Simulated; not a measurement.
# SrTeSe4 (built on the sites of a database entry of SrSO4): following an unstable mode

Which phase does SrTeSe4 (built on the sites of a database entry of SrSO4) fall into along its unstable mode, and how much energy does it gain?

Main program and level: unnamed code; DFT PBEsol, scalar-relativistic, plane waves, PAW.

The structure was built from a prototype and need not be the compound's stable phase.

## (1) The structure

It takes space group F-43m (No. 216, cubic). Conventional cell: a = 10.037 Å, b = 10.037 Å, c = 10.037 Å, α = 90.00°, β = 90.00°, γ = 90.00°. Nearest to Sr lie 12 Se at 4.12 Å. Nearest to Te lie 4 Se at 2.48 Å. Nearest to Se lie 1 Te at 2.48 Å and 3 Sr at 4.12 Å. Farther neighbours and most contacts between anions are not listed.

## (2) The dispersion

The cell comes from relaxations at this level that are not shown. Stability and thermal properties need the whole zone. Linear response on a 2×2×2 q mesh gives force constants as far as a supercell of that size would.

Contents of input.yaml:

```yaml
crystal:
  lattice:
    - [0.0, 5.0184205995, 5.0184205995]
    - [5.0184205995, 0.0, 5.0184205995]
    - [5.0184205995, 5.0184205995, 0.0]
  atoms:
    - { symbol: Sr, position: [0.5, 0.5, 0.5] }
    - { symbol: Te, position: [0.0, 0.0, 0.0] }
    - { symbol: Se, position: [0.8574277345, 0.8574277345, 0.8574277345] }
    - { symbol: Se, position: [0.4277167966, 0.8574277345, 0.8574277345] }
    - { symbol: Se, position: [0.8574277345, 0.4277167966, 0.8574277345] }
    - { symbol: Se, position: [0.8574277345, 0.8574277345, 0.4277167966] }
kpoints:
  mp_grid: { grid: [6, 6, 6] }
hamiltonian:
  xc: pbesol
scf:
  occupations: { method: methfessel_paxton, width: 0.2 }
output:
  eigenvalues: true
phonons:
  method: dfpt
  qmesh: [2, 2, 2]
  temperatures: { t_max: 1000, t_step: 50 }
  qpath:
    path:
      - [[0.0, 0.0, 0.0], [-0.5, -0.5, 0.0], [-0.375, -0.375, 0.25]]
      - [[-0.375, 0.0, 0.375], [0.0, 0.0, 0.0], [0.0, 0.0, 0.5], [-0.5, -0.25, 0.25], [-0.5, -0.5, 0.0]]
    npoints: 10
```

The run is started by

```sh
$ dft run input.yaml --threads 8 --pin off --max-ram 14336MiB --backend cpu --events-out ev --progress --plain --runs-dir out
```

Numbers of over 12 decimals in the logs are rounded to 6 here.

What it wrote:

```text
Warning: phonons: the dynamical matrix that this run interpolates holds no multipole term above the dipole-dipole one, and a site of this crystal is no centre of inversion, so its interpolated transverse optical and acoustic branches and sound speeds can stay off near Gamma, and the density of states and the thermodynamics with them. What a run solves at a wave vector of phonons.qpoints, Gamma apart, where the deck admits one, is free of this, and under fd what a larger phonons.supercell samples
Engine: dft, x86_64-unknown-linux-gnu
Pseudopotentials: kind: paw
Pseudopotential: Sr, paw, valence charge 10, recommended cutoff 420 eV (normal), Sr.paw
Pseudopotential: Te, paw, valence charge 16, recommended cutoff 420 eV (normal), Te.paw
Pseudopotential: Se, paw, valence charge 16, recommended cutoff 420 eV (normal), Se.paw
Functional definition: PBEsol
  exchange = pbesol_x
  correlation = pbesol_c
Crystal: 6 atoms, lattice volume = 252.773 Å³
Basis set: ecut = 420 eV, 4957 PW (Γ), exchange–correlation on 96×96×96 points (8 copies of the dense FFT grid, shifted against one another)
Bands: 54, of which v1, the nominal top of the filled ones, is band 45 counted from 1 (44 counted from 0)
Symmetry: 24 space group operations
k-points: 16 of 216 (time reversal used)
Non-local potential: Sr, projectors of the file, l = 0: 3, l = 1: 2, l = 2: 2
Non-local potential: Te, projectors of the file, l = 0: 2, l = 1: 2, l = 2: 2, l = 3: 2
Non-local potential: Se, projectors of the file, l = 0: 2, l = 1: 2, l = 2: 3, l = 3: 1
PAW form: soft (Blöchl's): semilocal exchange-correlation on the pseudo side does not see the compensation charge
PAW frozen core: Sr, regenerated for the run's functional, and the local potential with it (the file was generated under x = pbe(κ = 0.804, μ = 0.219515), c = pbe(β = 0.066725))
PAW frozen core: Te, regenerated for the run's functional, and the local potential with it (the file was generated under x = pbe(κ = 0.804, μ = 0.219515), c = pbe(β = 0.066725))
PAW frozen core: Se, regenerated for the run's functional, and the local potential with it (the file was generated under x = pbe(κ = 0.804, μ = 0.219515), c = pbe(β = 0.066725))
PAW one-centre angular grid: Sr, 110 points (default); XC on 64 Gauss nodes
PAW one-centre angular grid: Te, 590 points (default); XC on 64 Gauss nodes
PAW one-centre angular grid: Se, 590 points (default); XC on 64 Gauss nodes
Initial density: superposition of atomic densities (neutral atoms: chi_scale 0, normalization atom), corrected by the library's trained network
Initial wavefunctions: pseudopotential atomic-orbital guess
Functional: x = pbesol(κ = 0.804, μ = 0.123457), c = pbesol(β = 0.046)
SCF iter   1: F=—  HF=-32090.550624 eV  |F-HF|=—  |Δ(HF+E_count)|=         —  Δρ=3.02e-3  dr2=4.42e-2  ethr=1.77e-3  ⟨swp⟩=7.1  Hψ=3512  notcnv=0
preconditioner: auto → LDOS  [metal: Δε(μ)=0.050 eV  Ē_g=8.153 eV  σ=0.200 eV  W_gap=0.20  n_scr=58 (ndim 8)  ℏωp=13.2 eV  f_vac=0.266  D(μ)=4.56/eV (n_scr^D=26)  β→1.0]
SCF iter   2: F=—  HF=-32090.549242 eV  |F-HF|=—  |Δ(HF+E_count)|=   1.38e-3  S|Δr|=    0.00e0  Δρ=1.35e-3  dr2=1.11e-2  ethr=4.91e-5  ⟨swp⟩=2.0  Hψ=1315  notcnv=0  defer=1
SCF iter   3: F=—  HF=-32090.546277 eV  |F-HF|=—  |Δ(HF+E_count)|=   2.97e-3  S|Δr|=    0.00e0  Δρ=2.62e-4  dr2=2.64e-4  ethr=1.23e-5  ⟨swp⟩=2.0  Hψ=1159  notcnv=0  defer=1
SCF iter   4: F=—  HF=-32090.546300 eV  |F-HF|=—  |Δ(HF+E_count)|=   2.39e-5  S|Δr|=    0.00e0  Δρ=1.08e-4  dr2=5.38e-5  ethr=2.94e-7  ⟨swp⟩=2.0  Hψ=1082  notcnv=0  defer=1
SCF iter   5: F=—  HF=-32090.546323 eV  |F-HF|=—  |Δ(HF+E_count)|=   2.28e-5  S|Δr|=    0.00e0  Δρ=3.30e-5  dr2=2.91e-6  ethr=5.98e-8  ⟨swp⟩=2.0  Hψ=1057  notcnv=0  defer=1
SCF iter   6: F=—  HF=-32090.546232 eV  |F-HF|=—  |Δ(HF+E_count)|=   9.08e-5  S|Δr|=    0.00e0  Δρ=1.20e-5  dr2=3.33e-7  ethr=3.23e-9  ⟨swp⟩=2.0  Hψ=1184  notcnv=0  defer=1
SCF iter   7: F=—  HF=-32090.546233 eV  |F-HF|=—  |Δ(HF+E_count)|=   1.85e-7  S|Δr|=    0.00e0  Δρ=1.94e-6  dr2=1.70e-8  ethr=3.70e-10  ⟨swp⟩=2.0  Hψ=1165  notcnv=0  defer=1
SCF iter   8: F=—  HF=-32090.546233 eV  |F-HF|=—  |Δ(HF+E_count)|=   3.42e-9  S|Δr|=    0.00e0  Δρ=2.77e-7  dr2=2.22e-10  ethr=1.89e-11  ⟨swp⟩=3.0  Hψ=1669  notcnv=0  defer=1
SCF iter   9: F=—  HF=-32090.546233 eV  |F-HF|=—  |Δ(HF+E_count)|=  1.09e-10  S|Δr|=    0.00e0  Δρ=8.81e-8  dr2=1.15e-11  ethr=1.00e-12  ⟨swp⟩=3.0  Hψ=1642  notcnv=0  defer=1
SCF iter  10: F=-32090.546233 eV  HF=-32090.546233 eV  |F-HF|=0.00e0  |Δ(HF+E_count)|=  4.37e-11  S|Δr|=    0.00e0  Δρ=2.19e-8  dr2=1.25e-12  ethr=1.00e-12  ⟨swp⟩=12.5  Hψ=4760  notcnv=0
SCF 1 converged in 10 iterations: F = -32090.546233 eV  dr2 = 1.25e-12
  greatest PAW one-centre occupation: 1.000 electrons in one spin orbital (limit 2), on the Se atom at site 2 (counted from 0), in its partial waves of l = 2
Initial density: read from a saved state, or passed on in memory by an earlier SCF of this step, an earlier step, the calling program or the single point that the run made first
[...]
SCF iter   1: F=—  HF=-32090.546308 eV  |F-HF|=—  |Δ(HF+E_count)|=         —  Δρ=2.82e-6  dr2=1.52e-8  ethr=1.59e-6  ⟨swp⟩=3.0  Hψ=5368  notcnv=0
eigensolver tolerance schedule: the retry pair's looser diagonalisation over-reported the residual by 94314.76 of it (diagonalisation noise at an unbounded share of the residual, at the tolerance the schedule requests for it); recorded, not acted on — ethr = c·dr2/N_el stays at c = 1.0e-1
preconditioner: auto → LDOS  [metal: Δε(μ)=0.067 eV  Ē_g=8.070 eV  σ=0.200 eV  W_gap=0.27  n_scr=58 (ndim 8)  ℏωp=13.2 eV  f_vac=0.267  D(μ)=4.64/eV (n_scr^D=26)  β→1.0]
SCF iter   2: F=—  HF=-32090.546233 eV  |F-HF|=—  |Δ(HF+E_count)|=   7.53e-5  S|Δr|=    0.00e0  Δρ=3.30e-6  dr2=2.01e-8  ethr=1.69e-11  ⟨swp⟩=5.2  Hψ=3239  notcnv=0
SCF iter   3: F=—  HF=-32090.546233 eV  |F-HF|=—  |Δ(HF+E_count)|=   6.09e-9  S|Δr|=    0.00e0  Δρ=1.46e-6  dr2=4.03e-9  ethr=1.69e-11  ⟨swp⟩=2.1  Hψ=1259  notcnv=0
SCF iter   4: F=—  HF=-32090.546233 eV  |F-HF|=—  |Δ(HF+E_count)|=  2.76e-10  S|Δr|=    0.00e0  Δρ=1.08e-6  dr2=2.27e-9  ethr=4.48e-12  ⟨swp⟩=1.0  Hψ=864  notcnv=0
SCF iter   5: F=—  HF=-32090.546233 eV  |F-HF|=—  |Δ(HF+E_count)|=  2.36e-10  S|Δr|=    0.00e0  Δρ=8.12e-7  dr2=1.26e-9  ethr=2.52e-12  ⟨swp⟩=1.0  Hψ=864  notcnv=0
SCF iter   6: F=—  HF=-32090.546233 eV  |F-HF|=—  |Δ(HF+E_count)|=  1.16e-10  S|Δr|=    0.00e0  Δρ=6.05e-7  dr2=7.09e-10  ethr=1.40e-12  ⟨swp⟩=1.0  Hψ=864  notcnv=0
SCF iter   7: F=—  HF=-32090.546233 eV  |F-HF|=—  |Δ(HF+E_count)|=  1.09e-10  S|Δr|=    0.00e0  Δρ=3.35e-7  dr2=2.07e-10  ethr=1.00e-12  ⟨swp⟩=1.0  Hψ=864  notcnv=0
SCF iter   8: F=—  HF=-32090.546233 eV  |F-HF|=—  |Δ(HF+E_count)|=  1.46e-11  S|Δr|=    0.00e0  Δρ=3.52e-7  dr2=2.32e-10  ethr=1.00e-12  ⟨swp⟩=1.0  Hψ=864  notcnv=0
SCF iter   9: F=—  HF=-32090.546233 eV  |F-HF|=—  |Δ(HF+E_count)|=    0.00e0  S|Δr|=    0.00e0  Δρ=3.43e-7  dr2=2.22e-10  ethr=1.00e-12  ⟨swp⟩=1.0  Hψ=864  notcnv=0
SCF iter  10: F=-32090.546233 eV  HF=-32090.546233 eV  |F-HF|=1.09e-11  |Δ(HF+E_count)|=  4.73e-11  S|Δr|=    0.00e0  Δρ=2.40e-8  dr2=1.32e-12  ethr=1.00e-12  ⟨swp⟩=3.0  Hψ=2274  notcnv=0
SCF 2 converged in 10 iterations: F = -32090.546233 eV  dr2 = 1.32e-12
  greatest PAW one-centre occupation: 1.000 electrons in one spin orbital (limit 2), on the Se atom at site 4 (counted from 0), in its partial waves of l = 2
phonons: the bands overlap, so this run is a metal and interpolates without the dipole-dipole term. If the crystal is really an insulator or semiconductor, its LO-TO splitting is missing
NSCF: frozen V_eff on 16 k-points
NSCF: frozen V_eff on 68 k-points
DFPT response loops at q = (0, 0, 0) (fractional): preconditioner auto → none (partly filled bands, converged f_vac=0.267); β = 0.50; Broyden in place of MSR1
NSCF: frozen V_eff on 224 k-points
DFPT response loops at q = (0, 0, -0.5) (fractional): mixed as the last ones told, above
NSCF: frozen V_eff on 224 k-points
DFPT response loops at q = (0, -0.5, -0.5) (fractional): mixed as the last ones told, above
SCF converged after 10 iterations
Stability not checked: this state was not tested for a lower state beside it, because cold or Methfessel-Paxton smearing, or corrected tetrahedra, fill the levels in a way that the test cannot read (fill_not_monotonic; see scf.lower_state_search)
Free energy (F): -32090.546233 eV
Harris-Foulkes:  -32090.546233 eV  (|F-HF|=0.00e0)
Internal energy: -32090.537119 eV  (E = F + TS)
E sigma→0 (E₀):  -32090.543954 eV
Entropy (-TS):   -0.009114 eV (-1.519 meV/atom)
Fermi energy:    4.306042 eV
Step filling:    the computed levels leave a gap of 0.0061 eV = 0.0 smearing widths at the electron count; against every level under it full and every level over it empty, smearing changes F+E_penalty+E_count by -0.618 meV and its σ→0 estimate by +1.660 meV
--- Per-component energies (eV) ---
  E_band       = -2259.706931
  E_kinetic    = 894.286048
  E_local      = -16592.525431  (includes V_loc(G=0)·N_el)
  E_nonlocal   = -2474.360312
  E_hartree    = 8059.409081
  E_xc         = -705.275578
  E_vxc        = -653.678515  (∫ρ·V_xc dr)
  E_paw        = -14701.262480  (= ΣΔE_a)
  E_vpaw       = 447.755748  (= ΣTr[D̂ρ^β])
  E_aug_tail   = -0.002588  (compensation charges beyond the density's cutoff)
  E_ewald      = -6575.348823
  E_core_change = 4.542964  (= ΣΔE_core)
  E_smearing   = -0.009114  (= −TS)
  E_closure    = 0.000000  (closes the sum)
  Σ components = -32090.546233   (vs F -32090.546233, Δ=0.00e0)
--- Band table (eV; the first three rows and the last of 16) ---
  k-point 0: bands = [... 41 lower, 3.2477, 3.2477, 4.3696, 4.3696, 4.3696, 4.9996, 6.3293, 6.3293, ... 5 higher]
  k-point 1: bands = [... 41 lower, 3.0966, 3.5702, 4.1347, 4.1347, 4.3728, 5.3072, 6.5270, 6.6360, ... 5 higher]
  k-point 2: bands = [... 41 lower, 2.6603, 3.9014, 3.9014, 4.0404, 4.3793, 5.6688, 6.6849, 6.9445, ... 5 higher]
  k-point 15: bands = [... 41 lower, 2.6260, 3.3217, 3.5772, 3.7625, 5.9389, 6.2702, 6.6031, 6.8695, ... 5 higher]
--- Phonons (Γ-DFPT): 3 representative perturbations + reference (Σ response iterations 10) ---
  ASR residual: 6.023e-5 → 0.000e0 eV/Å²; symmetrization residual: 3.129e-5 eV/Å²
  ASR residual per site (eV/Å²): 2.89e-5 2.40e-5 6.02e-5 6.02e-5 6.02e-5 6.02e-5
  Γ frequencies (cm⁻¹): -121.59 -121.59 -121.59 -79.20 -79.20 -79.20 -30.37 -30.37 0.00 0.00 0.00 51.52 51.52 51.52 183.52 218.49 218.49 218.49
--- Phonons (arbitrary-q DFPT): 3 irreducible q on the 2×2×2 mesh ---
  q = [0.0000, 0.0000, 0.0000] (star 1, of the zone-centre solve; hermiticity 4.95e-6, symmetrization 7.52e-12): -121.59 -121.59 -121.59 -79.20 -79.20 -79.20 -30.37 -30.37 -0.00 -0.00 0.00 51.52 51.52 51.52 183.52 218.49 218.49 218.49
  q = [0.0000, 0.0000, -0.5000] (star 4, 5 solved perturbations in 384 linear systems a pass and spin channel, the states on 112 of 216 k-point pairs; hermiticity 2.67e-6, symmetrization 1.05e-6): -119.90 -102.08 -102.08 -78.84 -78.84 -59.17 -53.71 -53.71 28.63 28.63 29.48 56.65 56.65 100.12 179.52 221.46 221.46 231.96
  q = [0.0000, -0.5000, -0.5000] (star 3, 6 solved perturbations in 332 linear systems a pass and spin channel, the states on 112 of 216 k-point pairs; hermiticity 6.67e-6, symmetrization 3.34e-6): -104.68 -104.68 -95.30 -77.64 -77.62 -77.62 -62.55 -27.12 10.30 10.30 37.99 62.80 62.80 106.19 170.64 216.43 230.62 230.62
  sum rule: each row above includes the acoustic sum rule's correction from the zone centre's row sums; it moved no ω² by more than (0.63 cm⁻¹)²
  mesh force constants: q→R imaginary residual 3.07e-17; ASR residual 6.023e-5 → 0.000e0 eV/Å²; symmetrization residual 5.329e-15 eV/Å²
  interpolated dispersion: 62 rows × 18 modes
  density of states and harmonic sums: on the 12×12×12 q-mesh, interpolated from the force constants of a 2×2×2 supercell (no non-analytic term)
  largest difference from the sums on the solved wave vectors: F 2.50e-2 eV, S 2.80e-5 and C_V 1.94e-6 eV/K
  zero-point energy: 0.070454 eV/cell   skipped modes (ω ≤ 0): 601, of them read as no rigid motion or as one in doubt: 598 (8.351e0 modes/cell left out, lowest -121.59 cm⁻¹)   left out of the sums: 4.64e-1 of the cell's modes: C_V's classical limit lies that fraction below 3 k_B per atom; for a crystal, a wire or a layer, F and S can be off by more, and a phonons.interpolated_qmesh denser along its periods is the remedy for the sampling
```

It took 2.1 min on 8 threads of Intel Xeon Platinum 8488C (Sapphire Rapids), shared host; peak memory 3.9 GiB; 15 min of CPU time.

Reading the cycles: dr2 is the Hartree energy of the density residual (eV), the measure of convergence; HF is the Harris–Foulkes estimate of the energy, which meets the free energy F at convergence.

This step gave:

* volume per atom: 42.13 Å³
* gap on the k-mesh: 0 eV
* sum-rule residual before enforcement: 6.02e-5 eV/Å²
* lowest frequency on the path: -121.6 cm⁻¹
* point group: -43m
* highest frequency on the path or at a solved wavevector: 232.4 cm⁻¹
* highest optical mode at the zone centre (no LO-TO term): 218.5 cm⁻¹
* lowest optical zone-centre mode: -121.6 cm⁻¹
* lowest mode on the q mesh (acoustic modes at Γ apart): -121.6 cm⁻¹

Frequencies (cm⁻¹) solved at each irreducible wavevector; negative means imaginary. Frequencies by wavevector, by row:

| q in reciprocal lattice units | star | mode 1 | mode 2 | mode 3 | mode 4 | mode 16 | mode 17 | mode 18 |
| --- | --- | --- | --- | --- | --- | --- | --- | --- |
| 0 0 0 | 1 | -121.6 | -121.6 | -121.6 | -79.2 | 218.5 | 218.5 | 218.5 |
| 0 0 -0.5 | 4 | -119.9 | -102.1 | -102.1 | -78.8 | 221.5 | 221.5 | 232 |
| 0 -0.5 -0.5 | 3 | -104.7 | -104.7 | -95.3 | -77.6 | 216.4 | 230.6 | 230.6 |

Interpolated from a 2×2×2 q mesh. Phonon branches along the path, in cm⁻¹:

| point | branch 1 | branch 2 | branch 3 | branch 4 | branch 15 | branch 16 | branch 17 | branch 18 |
| --- | --- | --- | --- | --- | --- | --- | --- | --- |
| Γ | -122 | -122 | -122 | -79 | 184 | 218 | 218 | 218 |
| halfway | -114 | -114 | -111 | -78 | 181 | 217 | 225 | 225 |
| X | -105 | -105 | -95 | -78 | 171 | 216 | 231 | 231 |
| halfway | -106 | -104 | -96 | -79 | 171 | 217 | 230 | 231 |
| U | -108 | -102 | -98 | -80 | 173 | 219 | 227 | 232 |
| jump to K | -108 | -102 | -98 | -80 | 173 | 219 | 227 | 232 |
| halfway | -118 | -114 | -108 | -83 | 182 | 219 | 222 | 227 |
| Γ | -122 | -122 | -122 | -79 | 184 | 218 | 218 | 218 |
| halfway | -121 | -113 | -113 | -81 | 183 | 220 | 220 | 225 |
| L | -120 | -102 | -102 | -79 | 180 | 222 | 222 | 232 |
| halfway | -114 | -102 | -101 | -80 | 176 | 220 | 224 | 232 |
| W | -106 | -104 | -97 | -80 | 172 | 219 | 229 | 230 |
| halfway | -106 | -104 | -96 | -80 | 171 | 218 | 230 | 231 |
| X | -105 | -105 | -95 | -78 | 171 | 216 | 231 | 231 |

Symmetry leaves 3 wavevectors to solve. The lowest mode among them, the acoustic zeros apart, lies at Γ and is imaginary, 121.6i cm⁻¹, so the energy falls along it.

## (3) The mode frozen in, largest atomic shift 0 Å

The mode followed lies at q = (0, 0, -0.5) with frequency 119.9i cm⁻¹, one of the unstable modes though not the softest. At small amplitude the distorted cell has space group no. 161 by a symmetry search on the positions. The undistorted cell that holds it gives the zero of energy on the same k mesh.

System of this step: SrTeSe4 (built on the sites of a database entry of SrSO4). It takes space group F-43m (No. 216, cubic). The conventional cell has a = 10.037 Å, b = 10.037 Å, c = 10.037 Å, α = 90.00°, β = 90.00°, γ = 90.00°. Nearest to Sr lie 12 Se at 4.12 Å. Nearest to Te lie 4 Se at 2.48 Å. Nearest to Se lie 1 Te at 2.48 Å and 3 Sr at 4.12 Å. Se has 1 Te at 2.48 Å and 3 Sr at 4.12 Å nearest. Farther neighbours and most contacts between anions are not listed.

Contents of input.yaml:

```yaml
crystal:
  lattice:
    - [0.0, 5.0184205995, 5.0184205995]
    - [-5.0184205995, 5.0184205995, 0.0]
    - [-5.0184205995, -5.0184205995, 10.036841199]
  atoms:
    - { symbol: Sr, position: [0.5, 0.25, 0.75] }
    - { symbol: Sr, position: [0.5, 0.75, 0.25] }
    - { symbol: Te, position: [0.0, 0.5, 0.5] }
    - { symbol: Te, position: [0.0, 1.0, 0.0] }
    - { symbol: Se, position: [0.5722832034, 0.7138583983, 0.5712861328] }
    - { symbol: Se, position: [0.5722832034, 0.2138583983, 0.0712861328] }
    - { symbol: Se, position: [0.1425722655, 0.7138583983, 0.5712861328] }
    - { symbol: Se, position: [0.1425722655, 0.2138583983, 0.0712861328] }
    - { symbol: Se, position: [0.1425722655, 0.1435693362, 0.5712861328] }
    - { symbol: Se, position: [0.1425722655, 0.6435693362, 0.0712861328] }
    - { symbol: Se, position: [0.1425722655, 0.9287138672, 0.7861416017] }
    - { symbol: Se, position: [0.1425722655, 0.4287138672, 0.2861416017] }
kpoints:
  mp_grid: { grid: [6, 6, 6] }
hamiltonian:
  xc: pbesol
scf:
  occupations: { method: methfessel_paxton, width: 0.2 }
output:
  forces: true
  stress: true
  eigenvalues: true
```

What it wrote:

```text
[...]
Crystal: 12 atoms, lattice volume = 505.547 Å³
Basis set: ecut = 420 eV, 9897 PW (Γ), exchange–correlation on 96×96×180 points (8 copies of the dense FFT grid, shifted against one another)
Bands: 108, of which v1, the nominal top of the filled ones, is band 90 counted from 1 (89 counted from 0)
Symmetry: 12 space group operations
[...]
k-point 0: bands = [... 86 lower, 3.8401, 4.2668, 4.3677, 4.3680, 4.3680, 4.3806, 4.9994, 5.8446, ... 14 higher]
  k-point 1: bands = [... 86 lower, 3.8539, 4.2056, 4.2926, 4.2926, 4.3685, 4.3797, 5.0966, 5.7913, ... 14 higher]
  k-point 2: bands = [... 86 lower, 3.8997, 4.0383, 4.1331, 4.1331, 4.3709, 4.3773, 5.3068, 5.6684, ... 14 higher]
  k-point 31: bands = [... 86 lower, 3.4937, 3.4937, 4.0128, 4.0128, 5.5682, 5.5682, 6.1662, 6.1662, ... 14 higher]
[key lines of the parts left out:]
SCF converged after 7 iterations
Free energy (F): -64181.094809 eV
Fermi energy:    4.301608 eV
P = ⅓ Tr σ = -0.0085 GPa (-0.085 kbar)
```

Run time: 11 s. Hardware: 8 threads; peak memory 2.9 GiB; 80 s of CPU time.

Numbers from this step:

```yaml
pressure: -0.008465 GPa
energy_from_the_undistorted_cell: 0 meV/atom
```

The run ends at a pressure of -0.01 GPa, with forces up to 0.0026 eV/Å.

(Continued in part 2 of 2.)

[Logs are printed without paths, hosts, clocks, repeated set-up lines and the standing remarks that a program may print on its own settings, such as how far it seeks lower states.]

[Hosts, paths, dates, database ids (printed as entryN), source tags and the programs' standing remarks are cut or masked in the printed files.]
